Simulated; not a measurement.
# TaN/AlN/ZrN under bias, part 3 of 4

What current flows through TaN/AlN/ZrN, and is the curve linear and symmetric? The lower electrode is TaN rock salt(111), the upper one ZrN rock salt(111); the barrier is AlN zinc blende(111) (whole bilayers). In the first transport cell, after relaxation, the nearest pair of electrode and barrier is Ta–N at 2.06 Å, along the normal, at the lower face and N–Al at 1.87 Å, along the normal, at the upper one. All share a net of side 3.125 Å, which strains the lower electrode by +0.0 %, the upper one by -3.9 % and the barrier by +0.4 %, against typed lattice constants near PBE's. The first steps treat the bulk electrodes alone.

PBE DFT, plane waves, PAW files (the session's first sound run).

So far. Step 4 (Relaxing the interfaces): The largest force component on a free atom ends at 0.014 eV/Å. At one or more of this run's solves the program warned of density in the dipole ramp over its bound, where dipole, forces and levels can be off.

## 5. The voltage sweep

This step: PBE DFT, plane waves, PAW files; current against voltage, self-consistent between two reservoirs.

System of this step: TaN/AlN/ZrN. The cell holds 37 atoms: 9 Ta, 18 N, 2 Al and 8 Zr. Its edges and angles: a = 3.125 Å, b = 3.125 Å, c = 61.833 Å, α = 90.0°, β = 90.0°, γ = 120.0°. Regions: left electrode, 17 atoms (9 Ta and 8 N); barrier, 4 atoms (2 N and 2 Al); right electrode, 16 atoms (8 N and 8 Zr). Vacuum lies along c.

Under bias the potential drop changes the barrier, so density and potential are solved anew at each voltage between two reservoirs. The leads must hold the reservoirs as well as the screening charge.

Input file input.yaml:

```yaml
crystal:
  lattice:
    - [3.125, 0.0, 0.0]
    - [-1.5625, 2.7063293868, 0.0]
    - [0.0, 0.0, 61.8325324282]
  atoms:
    - { symbol: Ta, position: [0.66666667, 0.33333333, 0.1132090135] }
    - { symbol: "N", position: [0.0, 0.0, 0.1337977795] }
    - { symbol: Ta, position: [0.33333333, 0.66666667, 0.1543865455] }
    - { symbol: "N", position: [0.66666667, 0.33333333, 0.1749753115] }
    - { symbol: Ta, position: [0.0, 0.0, 0.1955640775] }
    - { symbol: "N", position: [0.33333333, 0.66666667, 0.2161528435] }
    - { symbol: Ta, position: [0.66666667, 0.33333333, 0.2367416095] }
    - { symbol: "N", position: [0.0, 0.0, 0.2573303755] }
    - { symbol: Ta, position: [0.33333333, 0.66666667, 0.2779191415] }
    - { symbol: "N", position: [0.66666667, 0.33333333, 0.2985079075] }
    - { symbol: Ta, position: [0.0, 0.0, 0.3190966734] }
    - { symbol: "N", position: [0.33333333, 0.66666667, 0.3396854394] }
    - { symbol: Ta, position: [0.66666667, 0.33333333, 0.3602742054] }
    - { symbol: "N", position: [0.0, 0.0, 0.3808629714] }
    - { symbol: Ta, position: [0.33333333, 0.66666667, 0.4014517374] }
    - { symbol: "N", position: [0.66666667, 0.33333333, 0.4220405034] }
    - { symbol: Ta, position: [0.0, 0.0, 0.4440143143] }
    - { symbol: "N", position: [0.0, 0.0, 0.4773082052] }
    - { symbol: Al, position: [0.33333333, 0.66666667, 0.486994347] }
    - { symbol: "N", position: [0.33333333, 0.66666667, 0.5176564893] }
    - { symbol: Al, position: [0.66666667, 0.33333333, 0.5280584268] }
    - { symbol: "N", position: [0.66666667, 0.33333333, 0.5583655139] }
    - { symbol: Zr, position: [0.0, 0.0, 0.5768023593] }
    - { symbol: "N", position: [0.33333333, 0.66666667, 0.5989444041] }
    - { symbol: Zr, position: [0.66666667, 0.33333333, 0.6210864489] }
    - { symbol: "N", position: [0.0, 0.0, 0.6432284937] }
    - { symbol: Zr, position: [0.33333333, 0.66666667, 0.6653705385] }
    - { symbol: "N", position: [0.66666667, 0.33333333, 0.6875125833] }
    - { symbol: Zr, position: [0.0, 0.0, 0.7096546281] }
    - { symbol: "N", position: [0.33333333, 0.66666667, 0.7317966729] }
    - { symbol: Zr, position: [0.66666667, 0.33333333, 0.7539387177] }
    - { symbol: "N", position: [0.0, 0.0, 0.7760807625] }
    - { symbol: Zr, position: [0.33333333, 0.66666667, 0.7982228073] }
    - { symbol: "N", position: [0.66666667, 0.33333333, 0.8203648521] }
    - { symbol: Zr, position: [0.0, 0.0, 0.8425068969] }
    - { symbol: "N", position: [0.33333333, 0.66666667, 0.8646489417] }
    - { symbol: Zr, position: [0.66666667, 0.33333333, 0.8867909865] }
kpoints:
  mp_grid: { grid: [12, 12, 1] }
scf:
  occupations: { method: fermi_dirac, width: 0.1 }
  max_iter: 150
hamiltonian:
  xc: pbe
output:
  current_voltage:
    bias: [0.15, 0.8, 1.3, -0.15, -0.8, -1.3]
    kmesh: [24, 24]
    leads: [[7, 9], [28, 30]]
    electrode_ends: [16, 21]
  write_potential: true
  write_density: true
  volumetric_format: npy
  elf: true
```

Launch:

```
dft run input.yaml --threads 8 --pin off --max-ram 20480MiB --backend cpu --events-out ev --progress --plain --runs-dir out
```

Numbers of over 12 decimals in the logs are rounded to 6 here.

The log of the run:

```text
[...]
Crystal: 37 atoms, lattice volume = 522.935 Å³
Basis set: ecut = 420 eV, 10143 PW (Γ)
Bands: 192, of which v1, the nominal top of the filled ones, is band 155 counted from 1 (154 counted from 0)
Symmetry: 6 space group operations
[...]
k-points: 19 of 144 (time reversal used)
[...]
SCF iter   1: F=—  HF=-130890.582849 eV  |F-HF|=—  |Δ(HF+E_count)|=         —  Δρ=1.36e-2  dr2=1.22e2  ethr=1.77e-3  ⟨swp⟩=7.5  Hψ=17129  notcnv=0  defer=1
[...]
SCF iter   9: F=-130889.870932 eV  HF=-130889.870932 eV  |F-HF|=1.70e-8  |Δ(HF+E_count)|=   1.13e-7  Δρ=2.02e-6  dr2=3.84e-8  ethr=3.24e-11  ⟨swp⟩=14.7  Hψ=12622  notcnv=0
SCF 1 converged in 9 iterations: F = -130889.870932 eV  dr2 = 3.84e-8
[...]
bias +0 V, iteration  1: dr2 3.51e-2 eV, mean Fermi level 14.0165 eV
bias +0 V, iteration  2: dr2 1.04e-3 eV, mean Fermi level 14.0221 eV
bias +0 V, iteration  3: dr2 2.51e-4 eV, mean Fermi level 14.0222 eV
bias +0 V, iteration  4: dr2 3.66e-5 eV, mean Fermi level 14.0227 eV
bias +0 V, iteration  5: dr2 2.46e-6 eV, mean Fermi level 14.0229 eV
bias +0 V, iteration  6: dr2 2.96e-7 eV, mean Fermi level 14.0230 eV
bias +0 V, iteration  7: dr2 7.66e-8 eV, mean Fermi level 14.0231 eV
bias +0.15 V, iteration  1: dr2 2.22e1 eV, mean Fermi level 14.0112 eV
bias +0.15 V, iteration  2: dr2 1.37e0 eV, mean Fermi level 14.0182 eV
bias +0.15 V, iteration  3: dr2 1.52e-3 eV, mean Fermi level 14.0205 eV
bias +0.15 V, iteration  4: dr2 1.96e-5 eV, mean Fermi level 14.0206 eV
bias +0.15 V, iteration  5: dr2 8.83e-6 eV, mean Fermi level 14.0207 eV
bias +0.15 V, iteration  6: dr2 2.00e-6 eV, mean Fermi level 14.0207 eV
bias +0.15 V, iteration  7: dr2 3.71e-7 eV, mean Fermi level 14.0207 eV
bias +0.15 V, iteration  8: dr2 3.04e-8 eV, mean Fermi level 14.0207 eV
bias +0.8 V, iteration  1: dr2 2.31e2 eV, mean Fermi level 13.9698 eV
bias +0.8 V, iteration  2: dr2 1.18e1 eV, mean Fermi level 14.0076 eV
bias +0.8 V, iteration  3: dr2 3.22e-1 eV, mean Fermi level 14.0105 eV
bias +0.8 V, iteration  4: dr2 1.01e-2 eV, mean Fermi level 14.0093 eV
bias +0.8 V, iteration  5: dr2 1.27e-3 eV, mean Fermi level 14.0086 eV
bias +0.8 V, iteration  6: dr2 1.67e-4 eV, mean Fermi level 14.0084 eV
bias +0.8 V, iteration  7: dr2 1.73e-5 eV, mean Fermi level 14.0084 eV
bias +0.8 V, iteration  8: dr2 1.21e-6 eV, mean Fermi level 14.0084 eV
bias +0.8 V, iteration  9: dr2 1.11e-7 eV, mean Fermi level 14.0085 eV
bias +0.8 V, iteration 10: dr2 2.52e-8 eV, mean Fermi level 14.0085 eV
bias +1.3 V, iteration  1: dr2 3.49e-3 eV, mean Fermi level 13.9989 eV
bias +1.3 V, iteration  2: dr2 5.73e-5 eV, mean Fermi level 13.9970 eV
bias +1.3 V, iteration  3: dr2 2.95e-4 eV, mean Fermi level 13.9967 eV
bias +1.3 V, iteration  4: dr2 4.29e-6 eV, mean Fermi level 13.9966 eV
bias +1.3 V, iteration  5: dr2 5.51e-6 eV, mean Fermi level 13.9965 eV
bias +1.3 V, iteration  6: dr2 2.10e-7 eV, mean Fermi level 13.9964 eV
bias +1.3 V, iteration  7: dr2 1.02e-8 eV, mean Fermi level 13.9964 eV
bias -0.15 V, iteration  1: dr2 2.95e-3 eV, mean Fermi level 14.0252 eV
bias -0.15 V, iteration  2: dr2 8.38e-4 eV, mean Fermi level 14.0252 eV
bias -0.15 V, iteration  3: dr2 7.49e-5 eV, mean Fermi level 14.0251 eV
bias -0.15 V, iteration  4: dr2 2.35e-6 eV, mean Fermi level 14.0251 eV
bias -0.15 V, iteration  5: dr2 2.57e-7 eV, mean Fermi level 14.0251 eV
bias -0.15 V, iteration  6: dr2 6.11e-8 eV, mean Fermi level 14.0250 eV
bias -0.8 V, iteration  1: dr2 2.66e2 eV, mean Fermi level 14.0575 eV
bias -0.8 V, iteration  2: dr2 1.90e0 eV, mean Fermi level 14.0496 eV
bias -0.8 V, iteration  3: dr2 1.85e-2 eV, mean Fermi level 14.0388 eV
bias -0.8 V, iteration  4: dr2 1.90e-3 eV, mean Fermi level 14.0366 eV
bias -0.8 V, iteration  5: dr2 1.54e-4 eV, mean Fermi level 14.0360 eV
bias -0.8 V, iteration  6: dr2 2.13e-5 eV, mean Fermi level 14.0352 eV
bias -0.8 V, iteration  7: dr2 3.31e-6 eV, mean Fermi level 14.0350 eV
bias -0.8 V, iteration  8: dr2 7.66e-7 eV, mean Fermi level 14.0348 eV
bias -0.8 V, iteration  9: dr2 1.63e-7 eV, mean Fermi level 14.0347 eV
bias -0.8 V, iteration 10: dr2 1.95e-8 eV, mean Fermi level 14.0347 eV
bias -1.3 V, iteration  1: dr2 1.54e-2 eV, mean Fermi level 14.0428 eV
bias -1.3 V, iteration  2: dr2 3.58e-4 eV, mean Fermi level 14.0437 eV
bias -1.3 V, iteration  3: dr2 5.94e-5 eV, mean Fermi level 14.0439 eV
bias -1.3 V, iteration  4: dr2 8.20e-6 eV, mean Fermi level 14.0440 eV
bias -1.3 V, iteration  5: dr2 7.58e-7 eV, mean Fermi level 14.0441 eV
bias -1.3 V, iteration  6: dr2 6.42e-8 eV, mean Fermi level 14.0441 eV
transmission: 248 of 2440 steps passed
transmission: 488 of 2440 steps passed
[...]
transmission: 2440 of 2440 steps passed
WARN: The output density's exchange-correlation potential varies sharply where the density is thin. Do not read a vacuum level from v_tot or v_xc, or from such a field of the output density. On a cell that repeats whose density bears no net charge and no dipole along the vacuum's axis use v_es (v_loc + v_h of the components); under efield.dipole_correction with no amplitude use v_es + v_field, which holds any externa [...]
SCF converged after 9 iterations
Free energy (F): -130889.870932 eV
[...]
Internal energy: -130889.379858 eV  (E = F + TS)
E sigma→0 (E₀):  -130889.625395 eV
Entropy (-TS):   -0.491073 eV (-13.272 meV/atom)
Fermi energy:    14.019470 eV
[...]
--- Band table (eV; the first three rows and the last of 19) ---
  k-point 0: bands = [... 151 lower, 12.8988, 13.2532, 13.2877, 13.3892, 13.3892, 13.6038, 13.7237, 13.9935, ... 33 higher]
  k-point 1: bands = [... 151 lower, 13.1645, 13.2108, 13.2962, 13.5756, 13.5982, 13.6031, 13.7412, 13.7773, ... 33 higher]
  k-point 2: bands = [... 151 lower, 13.1936, 13.3770, 13.4948, 13.5580, 13.6406, 13.8605, 14.0072, 14.0399, ... 33 higher]
  k-point 18: bands = [... 151 lower, 13.9911, 14.3141, 14.3205, 14.3741, 14.8590, 14.9417, 14.9473, 14.9706, ... 33 higher]
--- Current–voltage curve ---
  leads      : [7, 9] from 7.00 to 26.10 and [28, 30] from 35.67 to 54.83 Å, reservoirs outside 19.15 and 42.64
  electrodes : end at 27.45 and 34.53 Å
  density    : 266 bands, filled at a thermal energy of 1.000e-1 eV; current at 300 K
  bias (V)   current (A)   every other point   every other energy   edges, levels   drop (V)   electrons moved   misfit (meV)   iterations
        +0      0.0000e0            0.0000e0             0.0000e0        0.0000e0     +0.000            0.00e0           41.0   7
     +0.15     2.5304e-7           2.0481e-7            2.5325e-7      5.2883e-11     +0.147           2.09e-3           41.1   8
      +0.8     9.3067e-7           8.9107e-7            9.3311e-7      5.6046e-11     +0.788           1.14e-2           42.2   10
[...]
-0.15    -3.9953e-7          -4.0974e-7           -3.9970e-7      1.9056e-12     -0.147          -2.02e-3           40.4   6
      -0.8    -1.1329e-6          -1.1291e-6           -1.1325e-6      6.7007e-10     -0.789          -1.12e-2           37.9   10
      -1.3    -1.1894e-6          -1.1804e-6           -1.1893e-6      5.9976e-11     -1.285          -1.86e-2           35.5   6
  At 0 V the conductance is 2.1254e-6 S, 2.5131e13 S/m².
```

Run time: 21 min. Hardware: 8 threads of Arm Neoverse V2, shared host; peak memory 7 GiB; 2.4 h of CPU time.

The column dr2 measures how far the density is from self-consistency, as an energy; F and HF (Harris–Foulkes) agree once it is small.

This step gave:

- free energy: -130889.8709 eV
- Fermi energy: 14.02 eV
- conductance at zero bias: 2.51e13 S/m²

Checks by voltage:

```tsv
bias (V)	current density (ampere/m²)	current on every other mesh point (ampere)	drop across the junction (V)	electrons moved	electrons in bound states	misfit, lower lead (eV)	misfit, upper lead (eV)	iterations
-1.3	-1.41e13	-1.18e-6	-1.285	-0.01864	2.93e-4	0.02503	0.03549	6
-0.8	-1.34e13	-1.13e-6	-0.7889	-0.01118	1.45e-4	0.01761	0.03788	10
-0.15	-4.72e12	-4.10e-7	-0.1471	-0.002016	2.59e-5	0.01701	0.04043	6
0	0	0	0	0	0	0.01893	0.04101	7
0.15	2.99e12	2.05e-7	0.1472	0.002091	2.61e-5	0.01904	0.04114	8
0.8	1.10e13	8.91e-7	0.7877	0.01143	1.26e-4	0.01956	0.04218	10
1.3	1.73e13	1.41e-6	1.281	0.01862	2.07e-4	0.02002	0.04659	7
```

Cell area 8.457 Å^2. Table of current through one cell by bias:

```tsv
bias (V)	current through one cell (μA)
-1.30	-1.19
-0.80	-1.13
-0.15	-0.400
0.00	0
0.15	0.253
0.80	0.931
1.30	1.46
```

Bias 0 V. The transmission and channels, zone mean by energy, zero at the mean Fermi level:

```tsv
energy (eV)	transmission	channels, left	channels, right
-0.259	0.0126	1.81	1.09
-0.233	0.0135	1.82	1.11
-0.207	0.0137	1.84	1.11
-0.181	0.0149	1.84	1.11
-0.155	0.0142	1.84	1.10
-0.129	0.0145	1.78	1.10
-0.103	0.0160	1.79	1.14
-0.078	0.0181	1.76	1.12
-0.052	0.0216	1.75	1.17
-0.026	0.0252	1.78	1.19
0.000	0.0276	1.79	1.19
0.026	0.0300	1.88	1.20
0.052	0.0318	1.96	1.21
0.078	0.0350	1.93	1.24
0.103	0.0401	1.91	1.25
0.129	0.0478	1.87	1.27
0.155	0.0584	1.83	1.25
0.181	0.0602	1.86	1.29
0.207	0.0546	1.84	1.34
0.233	0.0432	1.87	1.38
0.259	0.0317	1.87	1.42
```

Bias 1.3 V. Transmission and channels, zone mean against energy, zero at the mean Fermi level:

```tsv
energy (eV)	transmission	channels, left	channels, right
-0.931	0.00454	1.31	1.09
-0.879	0.00455	1.29	1.09
-0.827	0.00462	1.34	1.11
-0.776	0.00464	1.38	1.10
-0.724	0.00465	1.42	1.14
-0.672	0.00471	1.41	1.17
-0.620	0.00477	1.44	1.19
-0.569	0.00490	1.46	1.23
-0.517	0.00498	1.49	1.27
-0.465	0.00503	1.51	1.29
-0.439	0.00510	1.51	1.32
-0.388	0.00533	1.54	1.40
-0.336	0.00570	1.52	1.42
-0.284	0.00598	1.55	1.43
-0.233	0.00613	1.58	1.45
-0.181	0.00663	1.60	1.51
-0.129	0.00717	1.66	1.49
-0.078	0.00750	1.68	1.53
-0.026	0.00803	1.68	1.54
0.000	0.00842	1.70	1.55
0.026	0.00903	1.68	1.59
0.078	0.00986	1.72	1.60
0.129	0.0111	1.72	1.57
0.181	0.0114	1.75	1.57
0.233	0.0141	1.81	1.61
0.284	0.0192	1.81	1.65
0.336	0.0180	1.81	1.71
0.388	0.0209	1.81	1.68
0.439	0.0233	1.84	1.65
0.465	0.0264	1.84	1.60
0.517	0.0302	1.78	1.61
0.569	0.0429	1.76	1.62
0.620	0.0552	1.78	1.65
0.672	0.0676	1.88	1.64
0.724	0.0936	1.93	1.59
0.750	0.0967	1.91	1.66
0.776	0.0844	1.87	1.67
0.827	0.0504	1.86	1.74
0.879	0.0318	1.87	1.78
0.931	0.0218	1.88	1.67
```

Bias -1.3 V. The transmission and channels, zone mean by energy, zero at the mean Fermi level:

```tsv
energy (eV)	transmission	channels, left	channels, right
-0.931	0.00719	1.81	0.536
-0.879	0.00907	1.81	0.589
-0.827	0.00954	1.84	0.609
-0.776	0.00922	1.76	0.609
-0.724	0.0101	1.80	0.630
-0.672	0.0137	1.74	0.630
-0.620	0.0171	1.79	0.651
-0.569	0.0211	1.97	0.672
-0.517	0.0250	1.89	0.693
-0.465	0.0318	1.83	0.745
-0.439	0.0351	1.84	0.766
-0.388	0.0414	1.89	0.788
-0.336	0.0364	1.84	0.799
-0.284	0.0207	1.87	0.840
-0.233	0.0129	1.92	0.903
-0.181	0.00886	2.02	0.903
-0.129	0.00666	1.97	0.924
-0.078	0.00583	2.11	0.944
-0.026	0.00535	2.08	0.965
0.000	0.00534	2.07	0.965
0.026	0.00514	2.02	0.986
0.078	0.00402	2.05	0.976
0.129	0.00358	2.12	1.01
0.181	0.00335	2.11	1.03
0.233	0.00332	2.13	1.05
0.284	0.00338	2.23	1.09
0.336	0.00315	2.22	1.07
0.388	0.00327	2.31	1.09
0.439	0.00325	2.39	1.11
0.465	0.00334	2.41	1.11
0.517	0.00338	2.46	1.10
0.569	0.00358	2.49	1.12
0.620	0.00368	2.55	1.19
0.672	0.00381	2.58	1.20
0.724	0.00389	2.64	1.24
0.776	0.00400	2.62	1.27
0.827	0.00430	2.69	1.29
0.879	0.00473	2.89	1.38
0.931	0.00471	2.88	1.42
```

Hartree potential energy less that at 0 V, planar mean against z:

```tsv
z (Å)	0.15 V (eV)	0.8 V (eV)	1.3 V (eV)	-0.15 V (eV)	-0.8 V (eV)	-1.3 V (eV)
0.0	-0.00701	-0.0358	-0.0460	0.00541	0.0323	0.0478
2.5	0.0324	0.174	0.287	-0.0318	-0.168	-0.282
5.0	0.0683	0.364	0.589	-0.0660	-0.351	-0.580
7.5	0.0724	0.384	0.622	-0.0735	-0.391	-0.631
10.0	0.0725	0.385	0.623	-0.0730	-0.389	-0.630
12.5	0.0724	0.385	0.622	-0.0730	-0.387	-0.627
15.0	0.0722	0.384	0.621	-0.0719	-0.384	-0.623
17.5	0.0718	0.382	0.619	-0.0688	-0.368	-0.598
20.0	0.0719	0.383	0.620	-0.0716	-0.382	-0.621
22.5	0.0722	0.384	0.621	-0.0725	-0.387	-0.627
25.0	0.0711	0.379	0.614	-0.0712	-0.382	-0.620
27.5	0.0736	0.396	0.642	-0.0731	-0.398	-0.650
30.0	0.0514	0.287	0.471	-0.0487	-0.277	-0.462
32.5	-0.00489	-0.0201	-0.0326	0.00608	0.0221	0.0290
35.0	-0.0634	-0.340	-0.554	0.0626	0.336	0.551
37.5	-0.0755	-0.406	-0.663	0.0748	0.404	0.660
40.0	-0.0764	-0.411	-0.671	0.0758	0.407	0.666
42.5	-0.0749	-0.403	-0.659	0.0759	0.408	0.667
45.0	-0.0743	-0.399	-0.652	0.0757	0.407	0.665
47.5	-0.0766	-0.412	-0.672	0.0763	0.410	0.670
50.0	-0.0780	-0.417	-0.679	0.0768	0.412	0.672
52.5	-0.0772	-0.413	-0.678	0.0770	0.412	0.672
55.0	-0.0771	-0.413	-0.677	0.0769	0.411	0.671
57.5	-0.0722	-0.384	-0.604	0.0686	0.370	0.604
60.0	-0.0358	-0.188	-0.289	0.0329	0.180	0.291
```

Electrostatic potential energy in the ca plane at fractional y = 0.333, with atoms of Ta and N and Al and Zr within 0.2 Å of it. With pseudopotentials it is smooth inside the atoms' cores, unlike the true potential.

Ten even steps from '0' (-42 eV) to '9' (16 eV), each cell a mean:
```
53468998888878888999999999998767899888889998
10037999997214899999999999986777784138999997
00026899996002899999999999986887771017999986
10037999998325899999999999987776785248999997
54568998888888888899999999998777899888889998
88889987667898766799998889999999999987678999
99999886567898766789987789999999999987568899
87889987678998776899998889999999999987778999
```
Columns run along c (16.0 Å, from fractional 0.35 to 0.61 of the cell; values clipped at the 3rd and 97th percentile), rows up along a (3.1 Å). Atoms in or near the plane, at fractional coordinates: Ta at (0.36, 0.67), N at (0.42, 0.67), Al at (0.53, 0.67), N at (0.56, 0.67).

ELF in the ca plane at fractional y = 0.333, with atoms of Ta and N and Al and Zr within 0.2 Å of it. It is the smooth field of the valence electrons, not physical close to the nuclei.

Ten even steps from '0' (0.00) to '9' (0.77), each cell a mean:
```
00000000000001121367633432226997322233257632
00000000000000001786872222369879732222686872
00000000000000002871582222379439842222871583
00000000000000001687862222269989732222587862
00000000000001222256523432225886222243246523
00000000000012466532236632332332232267422236
00000000000013578753357732442222453368632357
00000000000012455432236632322442232256422236
```
Columns run along c (16.0 Å, from fractional 0.00 to 0.26 of the cell), rows up along a (3.1 Å). Atoms in or near the plane, at fractional coordinates: Ta at (0.11, 0.67), N at (0.17, 0.67), Ta at (0.24, 0.67).

Valence density in the ca plane at fractional y = 0.333, with atoms of Ta and N and Al and Zr within 0.2 Å of it. It is the smooth field of the valence electrons, not physical close to the nuclei.

Ten even steps from '0' (0.1 e/Å³) to '9' (3.9 e/Å³), each cell a mean:
```
00000000000000000001221000000134310000000122
10000000000000000013663100000389830000001476
10000000000000000015884100000498950000002698
00000000000000000013663100000379830000001365
00000000000000000000111000000123210000000111
11100001000000100000000110010000000101110000
12100011100001100000000121111000001111211000
11100001000000000000000110000000000000110000
```
Columns run along c (16.0 Å, from fractional 0.44 to 0.70 of the cell), rows up along a (3.1 Å). Atoms in or near the plane, at fractional coordinates: Al at (0.53, 0.67), N at (0.56, 0.67), Zr at (0.62, 0.67), N at (0.69, 0.67).

All 7 points reached self-consistency. On every other mesh point the currents change by up to 19 %. The leads' potential repeats within 47 meV, on the large side, so longer leads could move the currents.

(Part 3 of 4 ends here.)

[Logs are printed without paths, hosts, clocks, repeated set-up lines and the standing remarks that a program may print on its own settings, such as how far it seeks lower states.]

[Hosts, paths, dates, database ids (printed as entryN), source tags and the programs' standing remarks are cut or masked in the printed files.]
